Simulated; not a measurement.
## Mo2C monolayer: from the cell to its phonons

Wanted: phonon frequencies of Mo2C monolayer and what follows from them.

Calculated with an electronic-structure code; DFT PBEsol, scalar-relativistic, plane waves, PAW.

### 1. The structure

The cell holds 3 atoms: 1 C and 2 Mo. Its edges and angles: a = 2.950 Å, b = 2.950 Å, c = 20.000 Å, α = 90.0°, β = 90.0°, γ = 120.0°. Vacuum lies along c.

### 2. Relaxation

The cell and atoms are relaxed, since residual forces and stress would shift the frequencies.

The program solves this slab on a cell height of its own, 28.6 Å, in place of the one typed.

Contents of input.yaml:

```yaml
crystal:
  lattice:
    - [2.95, 0.0, 0.0]
    - [-1.475, 2.55477, 0.0]
    - [0.0, 0.0, 20.0]
  atoms:
    - { symbol: C, position: [0.0, 0.0, 0.5] }
    - { symbol: Mo, position: [0.333333, 0.666667, 0.56] }
    - { symbol: Mo, position: [0.666667, 0.333333, 0.44] }
  periodic: [true, true, false]
kpoints:
  mp_grid: { grid: [18, 18, 1] }
hamiltonian:
  xc: pbesol
scf:
  occupations: { method: gaussian, width: 0.1 }
output:
  forces: true
  stress: true
  eigenvalues: true
  write_density: true
  write_potential: true
  elf: true
  volumetric_format: npy
relax:
  adjacent_minimum: "off"
  f_tol: 0.005
  max_steps: 80
  cell: { stress_2d_tol: 0.02 }
```

On the command line:

```console
$ dft run input.yaml --threads 8 --pin off --max-ram 14336MiB --backend cpu --events-out ev --progress --plain --runs-dir out
```

Numbers of over 12 decimals in the logs are rounded to 6 here.

The program printed:

```text
Warning: crystal.periodic: the lattice vector that does not repeat stood 0.000° off the slab's normal, 20.000 Å along it as the deck builds it. The run solves the slab on a vector along the normal, 28.600 Å long, with every atom where it was (on the deck's vector they left 17.60 Å outside them, and the widest stretch free of ions among them is 1.20 Å). A fractional position that the run reports is one of the run's ce [...]
Warning: the atoms were moved onto the symmetric positions of the space group found under crystal.symmetry.tolerance 1.0e-5 (fractional; no operation is sought that the atoms, as they stand in a round, miss by more than twice it, and no atom is moved by as much as it), and the run uses the moved positions. Before a round's move an operation carried an atom to 2.95e-6 Å from where it should land, the largest such dist [...]
crystal.periodic: the lattice vector that does not repeat stood 0.000° off the slab's normal, 20.000 Å along it as the deck builds it. The run solves the slab on a vector along the normal, 28.600 Å long, with every atom where it was (on the deck's vector they left 17.60 Å outside them, and the widest stretch free of ions among them is 1.20 Å). A fractional position that the run reports is one of the run's cell, which [...]
Engine: dft, aarch64-unknown-linux-gnu
Pseudopotentials: kind: paw
Pseudopotential: C, paw, valence charge 4, recommended cutoff 420 eV (normal), C.paw
Pseudopotential: Mo, paw, valence charge 14, recommended cutoff 420 eV (normal), Mo.paw
Functional definition: PBEsol
  exchange = pbesol_x
  correlation = pbesol_c
Crystal: 3 atoms, lattice volume = 215.546 Å³
Basis set: ecut = 420 eV, 4139 PW (Γ), exchange–correlation on 40×40×384 points (8 copies of the dense FFT grid, shifted against one another)
Bands: 20, of which v1, the nominal top of the filled ones, is band 16 counted from 1 (15 counted from 0)
Symmetry: 12 space group operations
Space group: P-3m1 (ITA 164), of the structure as read, at distance tolerance 6.0e-5 Å
k-points: 37 of 324
Non-local potential: C, projectors of the file, l = 0: 2, l = 1: 2, l = 2: 1
Non-local potential: Mo, projectors of the file, l = 0: 3, l = 1: 2, l = 2: 2, l = 3: 1
PAW form: soft (Blöchl's): semilocal exchange-correlation on the pseudo side does not see the compensation charge
PAW frozen core: C, regenerated for the run's functional, and the local potential with it (the file was generated under x = pbe(κ = 0.804, μ = 0.219515), c = pbe(β = 0.066725))
PAW frozen core: Mo, regenerated for the run's functional, and the local potential with it (the file was generated under x = pbe(κ = 0.804, μ = 0.219515), c = pbe(β = 0.066725))
PAW one-centre angular grid: C, 110 points (default); XC on 64 Gauss nodes
PAW one-centre angular grid: Mo, 590 points (default); XC on 64 Gauss nodes
Initial density: superposition of atomic densities (neutral atoms: chi_scale 0, normalization atom), corrected by the library's trained network
Initial wavefunctions: pseudopotential atomic-orbital guess
Functional: x = pbesol(κ = 0.804, μ = 0.123457), c = pbesol(β = 0.046)
SCF iter   1: F=—  HF=-10039.065264 eV  |F-HF|=—  |Δ(HF+E_count)|=         —  Δρ=4.77e-3  dr2=4.66e-2  ethr=1.77e-3  ⟨swp⟩=11.4  Hψ=5829  notcnv=0
preconditioner: auto → LDOS  [metal: Δε(μ)=0.029 eV  Ē_g=5.788 eV  σ=0.100 eV  W_gap=0.16  n_scr=18 (ndim 8)  ℏωp=10.1 eV  f_vac=0.756  D(μ)=1.83/eV (n_scr^D=10)  β→1.0]
SCF iter   2: F=—  HF=-10039.064803 eV  |F-HF|=—  |Δ(HF+E_count)|=   4.61e-4  Δρ=2.64e-3  dr2=2.26e-2  ethr=1.46e-4  ⟨swp⟩=3.7  Hψ=2125  notcnv=0  defer=4
SCF iter   3: F=—  HF=-10039.060562 eV  |F-HF|=—  |Δ(HF+E_count)|=   4.24e-3  Δρ=4.91e-4  dr2=1.15e-3  ethr=7.06e-5  ⟨swp⟩=2.6  Hψ=1172  notcnv=0  defer=4
SCF iter   4: F=—  HF=-10039.060482 eV  |F-HF|=—  |Δ(HF+E_count)|=   8.05e-5  Δρ=1.93e-4  dr2=1.60e-4  ethr=3.60e-6  ⟨swp⟩=4.1  Hψ=1844  notcnv=0  defer=4
SCF iter   5: F=—  HF=-10039.060462 eV  |F-HF|=—  |Δ(HF+E_count)|=   1.94e-5  Δρ=5.72e-5  dr2=8.89e-6  ethr=5.01e-7  ⟨swp⟩=3.6  Hψ=1625  notcnv=0  defer=4
SCF iter   6: F=—  HF=-10039.060622 eV  |F-HF|=—  |Δ(HF+E_count)|=   1.60e-4  Δρ=1.48e-5  dr2=7.71e-7  ethr=2.78e-8  ⟨swp⟩=3.9  Hψ=1838  notcnv=0  defer=3
iter 7 did not close the SCF: its close was put off until two iterations running show no level that it waits for move by more than its bar (scf_convergence_deferred on its scf_iter line)
SCF iter   7: F=-10039.060622 eV  HF=-10039.060622 eV  |F-HF|=5.92e-8  |Δ(HF+E_count)|=   2.27e-7  Δρ=2.89e-6  dr2=1.77e-8  ethr=3.13e-10  ⟨swp⟩=23.3  Hψ=9558  notcnv=0
iter 8 did not close the SCF: its close was put off until two iterations running show no level that it waits for move by more than its bar (scf_convergence_deferred on its scf_iter line)
SCF iter   8: F=-10039.060622 eV  HF=-10039.060622 eV  |F-HF|=5.08e-9  |Δ(HF+E_count)|=   5.64e-8  Δρ=8.77e-7  dr2=1.51e-9  ethr=5.54e-11  ⟨swp⟩=12.1  Hψ=6807  notcnv=0
SCF iter   9: F=-10039.060622 eV  HF=-10039.060622 eV  |F-HF|=1.48e-9  |Δ(HF+E_count)|=   4.13e-9  Δρ=1.99e-7  dr2=8.18e-11  ethr=4.72e-12  ⟨swp⟩=11.0  Hψ=6681  notcnv=0
SCF 1 converged in 9 iterations: F = -10039.060622 eV  dr2 = 8.18e-11
  greatest PAW one-centre occupation: 0.999 electrons in one spin orbital (limit 2), on the Mo atom at site 2 (counted from 0), in its partial waves of l = 0
relax step   1: F+E_penalty+E_count = -10039.06062228 eV  Δ(F+E_penalty+E_count) = +0.000e0 eV  max|allowed force component| = 4.075e-1 eV/Å  Δτ_max = 0.0000 Å  P = -2.127 N/m  Ω = 215.546 Å³  fix = [c, alpha, beta]  reactions: c +0.000 N/m  (9 SCF iters, dr2 threshold 1.00e-7 eV, accepted)
Crystal: 3 atoms, lattice volume = 213.869 Å³
Basis set: ecut = 420 eV, 4127 PW (Γ), exchange–correlation on 40×40×384 points (8 copies of the dense FFT grid, shifted against one another)
Initial density: handed on by an earlier stage of this run
Initial wavefunctions: those handed on with the density
iter 1 solved again at ethr=3.86e-5 eV; its pass at ethr=3.10e-3 eV (dr2=1.24e-2 eV) is discarded
SCF iter   1: F=—  HF=-10039.071618 eV  |F-HF|=—  |Δ(HF+E_count)|=         —  Δρ=1.74e-3  dr2=1.13e-2  ethr=3.86e-5  ⟨swp⟩=3.5  Hψ=6967  notcnv=0
preconditioner: auto → LDOS  [metal: Δε(μ)=0.057 eV  Ē_g=5.939 eV  σ=0.100 eV  W_gap=0.31  n_scr=18 (ndim 8)  ℏωp=10.2 eV  f_vac=0.753  D(μ)=2.10/eV (n_scr^D=12)  β→1.0]
SCF iter   2: F=—  HF=-10039.071376 eV  |F-HF|=—  |Δ(HF+E_count)|=   2.42e-4  Δρ=1.53e-3  dr2=1.04e-2  ethr=3.54e-5  ⟨swp⟩=3.0  Hψ=1302  notcnv=0
[...]
Crystal: 3 atoms, lattice volume = 214.969 Å³
iter 1 solved again at ethr=1.07e-6 eV; its pass at ethr=3.10e-3 eV (dr2=3.43e-4 eV) is discarded
SCF iter   1: F=—  HF=-10039.070558 eV  |F-HF|=—  |Δ(HF+E_count)|=         —  Δρ=4.72e-4  dr2=3.01e-4  ethr=1.07e-6  ⟨swp⟩=5.4  Hψ=7445  notcnv=0
preconditioner: auto → LDOS  [metal: Δε(μ)=0.085 eV  Ē_g=5.901 eV  σ=0.100 eV  W_gap=0.45  n_scr=18 (ndim 8)  ℏωp=10.1 eV  f_vac=0.754  D(μ)=2.11/eV (n_scr^D=12)  β→1.0]
SCF iter   2: F=—  HF=-10039.070511 eV  |F-HF|=—  |Δ(HF+E_count)|=   4.70e-5  Δρ=1.68e-4  dr2=5.58e-5  ethr=9.42e-7  ⟨swp⟩=3.8  Hψ=1705  notcnv=0
SCF iter   3: F=—  HF=-10039.070666 eV  |F-HF|=—  |Δ(HF+E_count)|=   1.55e-4  Δρ=5.74e-5  dr2=8.61e-6  ethr=1.74e-7  ⟨swp⟩=3.9  Hψ=1742  notcnv=0
SCF iter   4: F=—  HF=-10039.070666 eV  |F-HF|=—  |Δ(HF+E_count)|=   7.29e-7  Δρ=1.67e-5  dr2=7.69e-7  ethr=2.69e-8  ⟨swp⟩=3.1  Hψ=1406  notcnv=0
SCF iter   5: F=-10039.070666 eV  HF=-10039.070666 eV  |F-HF|=3.19e-8  |Δ(HF+E_count)|=   1.04e-7  Δρ=4.86e-6  dr2=1.12e-7  ethr=9.37e-10  ⟨swp⟩=21.2  Hψ=9436  notcnv=0
SCF 3 converged in 5 iterations: F = -10039.070666 eV  dr2 = 1.12e-7
relax step   3: F+E_penalty+E_count = -10039.07066558 eV  Δ(F+E_penalty+E_count) = -9.275e-4 eV  max|allowed force component| = 2.278e-2 eV/Å  Δτ_max = 0.0058 Å  P = +0.213 N/m  Ω = 214.969 Å³  energy of the carried Pulay correction = +9.619e-5 eV  fix = [c, alpha, beta]  reactions: c +0.000 N/m  (5 SCF iters, dr2 threshold 3.00e-7 eV, accepted)
[...]
relax step   4: F+E_penalty+E_count = -10039.07100764 eV  Δ(F+E_penalty+E_count) = -3.421e-4 eV  max|allowed force component| = 2.122e-3 eV/Å  Δτ_max = 0.0098 Å  P = +0.019 N/m  Ω = 216.377 Å³  energy of the carried Pulay correction = -1.380e-4 eV  fix = [c, alpha, beta]  reactions: c +0.000 N/m  (6 SCF iters, dr2 threshold 7.36e-8 eV, accepted)
[...]
relax step   5: F+E_penalty+E_count = -10039.07113848 eV  Δ(F+E_penalty+E_count) = -1.308e-4 eV  max|allowed force component| = 2.187e-3 eV/Å  Δτ_max = 0.0000 Å  P = +0.022 N/m  Ω = 216.377 Å³  fix = [c, alpha, beta]  reactions: c +0.000 N/m  stress off target by 2.23e-2 N/m on what of the cell is left free  SCF on the basis re-selected at this cell (its energy is not comparable with the rows above)  (7 SCF iters)
[...]
relax step   6: F+E_penalty+E_count = -10039.07111920 eV  Δ(F+E_penalty+E_count) = +1.928e-5 eV  max|allowed force component| = 5.536e-4 eV/Å  Δτ_max = 0.0011 Å  P = +0.003 N/m  Ω = 216.535 Å³  energy of the carried Pulay correction = -2.657e-5 eV  fix = [c, alpha, beta]  reactions: c +0.000 N/m  (6 SCF iters, dr2 threshold 8.08e-10 eV, accepted)
iter 1 solved again at ethr=1.58e-7 eV; its pass at ethr=3.10e-3 eV (dr2=5.05e-5 eV) is discarded
SCF iter   1: F=—  HF=-10039.070788 eV  |F-HF|=—  |Δ(HF+E_count)|=         —  Δρ=1.60e-5  dr2=1.29e-8  ethr=1.58e-7  ⟨swp⟩=7.1  Hψ=10071  notcnv=0
eigensolver tolerance schedule: the retry pair's looser diagonalisation over-reported the residual by 3914.13 of it (diagonalisation noise at 0.25 of the residual, at the tolerance the schedule requests for it); recorded, not acted on — ethr = c·dr2/N_el stays at c = 1.0e-1
SCF iter   2: F=—  HF=-10039.071147 eV  |F-HF|=—  |Δ(HF+E_count)|=   3.59e-4  Δρ=7.44e-7  dr2=1.64e-9  ethr=4.03e-11  ⟨swp⟩=6.2  Hψ=2948  notcnv=0
SCF iter   3: F=—  HF=-10039.071147 eV  |F-HF|=—  |Δ(HF+E_count)|=   8.65e-8  Δρ=3.18e-7  dr2=8.67e-10  ethr=5.12e-12  ⟨swp⟩=4.3  Hψ=1929  notcnv=0
SCF iter   4: F=—  HF=-10039.071147 eV  |F-HF|=—  |Δ(HF+E_count)|=   8.27e-8  Δρ=9.88e-8  dr2=3.87e-11  ethr=2.71e-12  ⟨swp⟩=3.6  Hψ=1526  notcnv=0
SCF iter   5: F=—  HF=-10039.071147 eV  |F-HF|=—  |Δ(HF+E_count)|=   3.05e-9  Δρ=5.28e-8  dr2=1.88e-11  ethr=1.00e-12  ⟨swp⟩=2.9  Hψ=1130  notcnv=0
SCF iter   6: F=—  HF=-10039.071147 eV  |F-HF|=—  |Δ(HF+E_count)|=   1.54e-9  Δρ=1.90e-8  dr2=4.28e-12  ethr=1.00e-12  ⟨swp⟩=1.5  Hψ=849  notcnv=0
SCF iter   7: F=-10039.071147 eV  HF=-10039.071147 eV  |F-HF|=4.37e-11  |Δ(HF+E_count)|=  2.91e-11  Δρ=5.60e-9  dr2=1.43e-13  ethr=1.00e-12  ⟨swp⟩=14.1  Hψ=5434  notcnv=0
SCF 7 converged in 7 iterations: F = -10039.071147 eV  dr2 = 1.43e-13
relax step   7: F+E_penalty+E_count = -10039.07114728 eV  Δ(F+E_penalty+E_count) = -2.808e-5 eV  max|allowed force component| = 5.614e-4 eV/Å  Δτ_max = 0.0000 Å  P = +0.003 N/m  Ω = 216.535 Å³  fix = [c, alpha, beta]  reactions: c +0.000 N/m  stress off target by 3.10e-3 N/m on what of the cell is left free  SCF on the basis re-selected at this cell (its energy is not comparable with the rows above)  (7 SCF iters)
basis re-selected at this cell: Δ(F+E_penalty+E_count) = -2.808e-5 eV, ΔP = +0.000 N/m vs the last step (what re-selecting the basis moved, of the pressure what is left beyond the Pulay correction that the steps carried, after the strain that the cell walked since its last selection, with what the two solves' SCF thresholds leave and, on support functions, any second-order correction that the steps lacked; it is no m [...]
WARN: The input density's exchange-correlation potential varies sharply where the density is thin. Do not read a vacuum level from v_tot or v_xc, or from such a field of the output density. On a cell that repeats whose density bears no net charge and no dipole along the vacuum's axis use v_es (v_loc + v_h of the components); under efield.dipole_correction with no amplitude use v_es + v_field, which holds any external [...]
SCF converged after 7 iterations
Free energy (F): -10039.071147 eV
Harris-Foulkes:  -10039.071147 eV  (|F-HF|=4.37e-11)
Internal energy: -10039.058951 eV  (E = F + TS)
E sigma→0 (E₀):  -10039.065049 eV
Entropy (-TS):   -0.012196 eV (-4.065 meV/atom)
Fermi energy:    -5.004042 eV
--- Per-component energies (eV) ---
  E_band       = -900.201030
  E_kinetic    = 971.993883
  E_local      = -72543.429363  (includes V_loc(G=0)·N_el)
  E_nonlocal   = 317.013952
  E_hartree    = 35582.888216
  E_xc         = -411.441584
  E_vxc        = -514.829979  (∫ρ·V_xc dr)
  E_paw        = -6382.822803  (= ΣΔE_a)
  E_vpaw       = -296.726000  (= ΣTr[D̂ρ^β])
  E_aug_tail   = 0.000059  (compensation charges beyond the density's cutoff)
  E_ewald      = 32426.298991
  E_core_change = 0.439699  (= ΣΔE_core)
  E_smearing   = -0.012196  (= −TS)
  E_closure    = 0.000000  (closes the sum)
  Σ components = -10039.071147   (vs F -10039.071147, Δ=0.00e0)
--- Forces (eV/Å), atoms counted from 1 ---
  atom   1  C      0.00000000     0.00000000     0.00000000
  atom   2  Mo     0.00000000    -0.00000000    -0.00056135
  atom   3  Mo     0.00000000     0.00000000     0.00056135
  max |Σ_I F_I| component: 1.08e-19 eV/Å
--- 2D stress c σ (N/m, compression-positive) ---
        0.003104       0.000000      -0.000000
        0.000000       0.003104       0.000000
       -0.000000       0.000000       0.000000
  P = ½ c Tr σ = 0.0031 N/m
--- Band table (eV; the first three rows and the last of 37) ---
  k-point 0: bands = [... 12 lower, -7.2070, -6.3867, -6.3867, -5.7120, -5.6472, -4.7851, -4.7851, -3.7008]
  k-point 1: bands = [... 12 lower, -7.1874, -6.5579, -6.3149, -5.7674, -5.5951, -4.8300, -4.8051, -3.6286]
  k-point 2: bands = [... 12 lower, -7.1924, -6.8605, -6.1085, -6.0464, -5.4849, -4.8863, -4.7064, -3.4759]
  k-point 36: bands = [... 12 lower, -6.8837, -6.7267, -6.7267, -5.4620, -3.7824, -3.7824, -2.1884, -2.1884]
--- Relaxed structure (5 steps of the walk, 5 accepted, 2 SCFs on fresh bases) ---
  F+E_penalty+E_count = -10039.07114728 eV   max|allowed force component| = 5.614e-4 eV/Å   (the final SCF, on the basis selected at the relaxed cell)
  cell:  # Å, volume = 216.5347 Å³
    - [2.956755, 0.0, 0]
    - [-1.478378, 2.560625, 0]
    - [0, 0, 28.6]
  atoms:
    - { symbol: C, position: [0, 0, 0.349650] }
    - { symbol: Mo, position: [0.333333, 0.666667, 0.390536] }
    - { symbol: Mo, position: [0.666667, 0.333333, 0.308765] }
```

It took 12 s on 8 threads of Arm Neoverse V2, shared host; peak memory 0.69 GiB; 84 s of CPU time.

Relaxation path:

| step | energy less that of the first step (eV) | largest force component (eV/Å) | volume (Å³) |
| --- | --- | --- | --- |
| 1 | 0.0000 | 0.4075 | 215.55 |
| 2 | -0.0091 | 0.0071 | 213.87 |
| 3 | -0.0100 | 0.0228 | 214.97 |
| 4 | -0.0104 | 0.0021 | 216.38 |
| 5* | -0.0105 | 0.0022 | 216.38 |
| 6 | -0.0105 | 0.0006 | 216.53 |
| 7* | -0.0105 | 0.0006 | 216.53 |

Relaxation steps marked * repeat the geometry before them on a plane-wave basis chosen anew for their cell, so energy and pressure can jump there.

The run keeps the 12 symmetry operations that it works with, so distortions that break them were not tested.

| cell as run | before | after | change |
| --- | --- | --- | --- |
| a (Å) | 2.950 | 2.957 | +0.2 % |
| b (Å) | 2.950 | 2.957 | +0.2 % |

The atoms that moved most (Å, along periodic axes as changes of fractional coordinates times the final cell, across vacuum about the mean position):

| atom | dx | dy | dz | length |
| --- | --- | --- | --- | --- |
| Mo3 | 0.000 | 0.000 | 0.031 | 0.031 |
| Mo2 | 0.000 | 0.000 | -0.031 | 0.031 |

The relaxed structure:

```xyz
3
Lattice="2.9568 0.0000 0.0000 -1.4784 2.5606 0.0000 0.0000 0.0000 28.6000" Properties=species:S:1:pos:R:3
C     0.0000    0.0000   10.0000
Mo    0.0000    1.7071   11.1693
Mo    1.4784    0.8535    8.8307
```

This step gave:

```
gap on the k-mesh : 0 eV
area per atom     : 2.524 Å²
```

ELF in the ac plane at fractional y = 0.000, with atoms of C within 0.2 Å of it. It is the smooth field of the valence electrons, not physical close to the nuclei.

Ten even steps from '0' (0.00) to '9' (0.71), each cell a mean:
```
000000000000000
000000000000000
000000000000000
000000000000000
000000000000000
000000000000000
000000000000000
000000000000000
000000000000000
000000000000000
000000000000000
000000000000000
332211111111223
876543222234567
776433455433467
458985333358985
776433455433467
876543222234567
333221111112233
000000000000000
000000000000000
000000000000000
000000000000000
000000000000000
```
Columns run along a (3.0 Å), rows up along c (28.6 Å). Atoms in or near the plane, at fractional coordinates: C at (0.00, 0.35).

Electrostatic potential energy in the ac plane at fractional y = 0.000, with atoms of C within 0.2 Å of it. With pseudopotentials it is smooth inside the atoms' cores, unlike the true potential.

Ten even steps from '0' (-24 eV) to '9' (0 eV), each cell a mean:
```
999999999999999
999999999999999
999999999999999
999999999999999
999999999999999
999999999999999
999999999999999
999999999999999
999999999999999
999999999999999
999999999999999
999999999999999
999999999999999
999988877888999
777653100135677
000155555555100
666653100135666
999988777788999
999999999999999
999999999999999
999999999999999
999999999999999
999999999999999
999999999999999
```
Columns run along a (3.0 Å; values clipped at the 3rd and 97th percentile), rows up along c (28.6 Å). Atoms in or near the plane, at fractional coordinates: C at (0.00, 0.35).

Valence density in the ac plane at fractional y = 0.000, with atoms of C within 0.2 Å of it. It is the smooth field of the valence electrons, not physical close to the nuclei.

Values in e/Å³, 24 rows by 15 columns, each cell a mean:
```
0.0 0.0 0.0 0.0 0.0 0.0 0.0 0.0 0.0 0.0 0.0 0.0 0.0 0.0 0.0
0.0 0.0 0.0 0.0 0.0 0.0 0.0 0.0 0.0 0.0 0.0 0.0 0.0 0.0 0.0
0.0 0.0 0.0 0.0 0.0 0.0 0.0 0.0 0.0 0.0 0.0 0.0 0.0 0.0 0.0
0.0 0.0 0.0 0.0 0.0 0.0 0.0 0.0 0.0 0.0 0.0 0.0 0.0 0.0 0.0
0.0 0.0 0.0 0.0 0.0 0.0 0.0 0.0 0.0 0.0 0.0 0.0 0.0 0.0 0.0
0.0 0.0 0.0 0.0 0.0 0.0 0.0 0.0 0.0 0.0 0.0 0.0 0.0 0.0 0.0
0.0 0.0 0.0 0.0 0.0 0.0 0.0 0.0 0.0 0.0 0.0 0.0 0.0 0.0 0.0
0.0 0.0 0.0 0.0 0.0 0.0 0.0 0.0 0.0 0.0 0.0 0.0 0.0 0.0 0.0
0.0 0.0 0.0 0.0 0.0 0.0 0.0 0.0 0.0 0.0 0.0 0.0 0.0 0.0 0.0
0.0 0.0 0.0 0.0 0.0 0.0 0.0 0.0 0.0 0.0 0.0 0.0 0.0 0.0 0.0
0.0 0.0 0.0 0.0 0.0 0.0 0.0 0.0 0.0 0.0 0.0 0.0 0.0 0.0 0.0
0.0 0.0 0.0 0.0 0.0 0.0 0.0 0.0 0.0 0.0 0.0 0.0 0.0 0.0 0.0
0.0 0.0 0.0 0.0 0.0 0.0 0.0 0.0 0.0 0.0 0.0 0.0 0.0 0.0 0.0
0.1 0.1 0.1 0.1 0.1 0.1 0.1 0.1 0.1 0.1 0.1 0.1 0.1 0.1 0.1
0.4 0.4 0.4 0.4 0.4 0.6 0.8 0.9 0.9 0.8 0.6 0.4 0.4 0.4 0.4
1.6 1.6 1.4 1.0 0.7 0.5 0.4 0.4 0.4 0.4 0.5 0.7 1.0 1.4 1.6
0.5 0.5 0.4 0.4 0.5 0.6 0.8 0.9 0.9 0.8 0.6 0.5 0.4 0.4 0.5
0.1 0.1 0.1 0.1 0.1 0.1 0.1 0.2 0.2 0.1 0.1 0.1 0.1 0.1 0.1
0.0 0.0 0.0 0.0 0.0 0.0 0.0 0.0 0.0 0.0 0.0 0.0 0.0 0.0 0.0
0.0 0.0 0.0 0.0 0.0 0.0 0.0 0.0 0.0 0.0 0.0 0.0 0.0 0.0 0.0
0.0 0.0 0.0 0.0 0.0 0.0 0.0 0.0 0.0 0.0 0.0 0.0 0.0 0.0 0.0
0.0 0.0 0.0 0.0 0.0 0.0 0.0 0.0 0.0 0.0 0.0 0.0 0.0 0.0 0.0
0.0 0.0 0.0 0.0 0.0 0.0 0.0 0.0 0.0 0.0 0.0 0.0 0.0 0.0 0.0
0.0 0.0 0.0 0.0 0.0 0.0 0.0 0.0 0.0 0.0 0.0 0.0 0.0 0.0 0.0
```
Columns run along a (3.0 Å), rows up along c (28.6 Å). Atoms in or near the plane, at fractional coordinates: C at (0.00, 0.35).

### 3. Relaxation

The relaxation is repeated from its end on the same settings, as a check that it has come to rest.

input.yaml, the sections that differ from step 2:

```yaml
crystal:
  lattice:
    - [2.9567554202, 0.0, 0.0]
    - [-1.4783777101, 2.5606253067, 0.0]
    - [0.0, 0.0, 28.6]
  atoms:
    - { symbol: C, position: [0.0, 0.0, 0.3496503497] }
    - { symbol: Mo, position: [0.3333333333, 0.6666666667, 0.3905356959] }
    - { symbol: Mo, position: [0.6666666667, 0.3333333333, 0.3087650034] }
  periodic: [true, true, false]
# kpoints, hamiltonian, scf, output, relax: as in step 2
```

The program printed:

```text
[...]
Crystal: 3 atoms, lattice volume = 216.535 Å³
Basis set: ecut = 420 eV, 4151 PW (Γ), exchange–correlation on 40×40×384 points (8 copies of the dense FFT grid, shifted against one another)
Bands: 20, of which v1, the nominal top of the filled ones, is band 16 counted from 1 (15 counted from 0)
Symmetry: 12 space group operations
[...]
k-points: 37 of 324
[...]
--- Relaxed structure (1 steps of the walk, 1 accepted, 1 SCFs on fresh bases) ---
[...]
cell:  # Å, volume = 216.5347 Å³
    - [2.956755, 0.0, 0.0]
    - [-1.478378, 2.560625, 0.0]
    - [0.0, 0.0, 28.6]
  atoms:
    - { symbol: C, position: [0.0, 0.0, 0.349650] }
    - { symbol: Mo, position: [0.333333, 0.666667, 0.390536] }
    - { symbol: Mo, position: [0.666667, 0.333333, 0.308765] }
[key lines of the parts left out:]
SCF converged after 6 iterations
Free energy (F): -10039.071147 eV
Fermi energy:    -5.004042 eV
P = ½ c Tr σ = 0.0031 N/m
```

Run time: 4.1 s. Hardware: 8 threads; peak memory 0.68 GiB.

Little changed from the start: no atom moved by 0.005 Å and no cell edge by 0.1 %.

(Part 1 of 3 ends here.)

[Logs are printed without paths, hosts, clocks, repeated set-up lines and the standing remarks that a program may print on its own settings, such as how far it seeks lower states.]

[Hosts, paths, dates, database ids (printed as entryN), source tags and the programs' standing remarks are cut or masked in the printed files.]
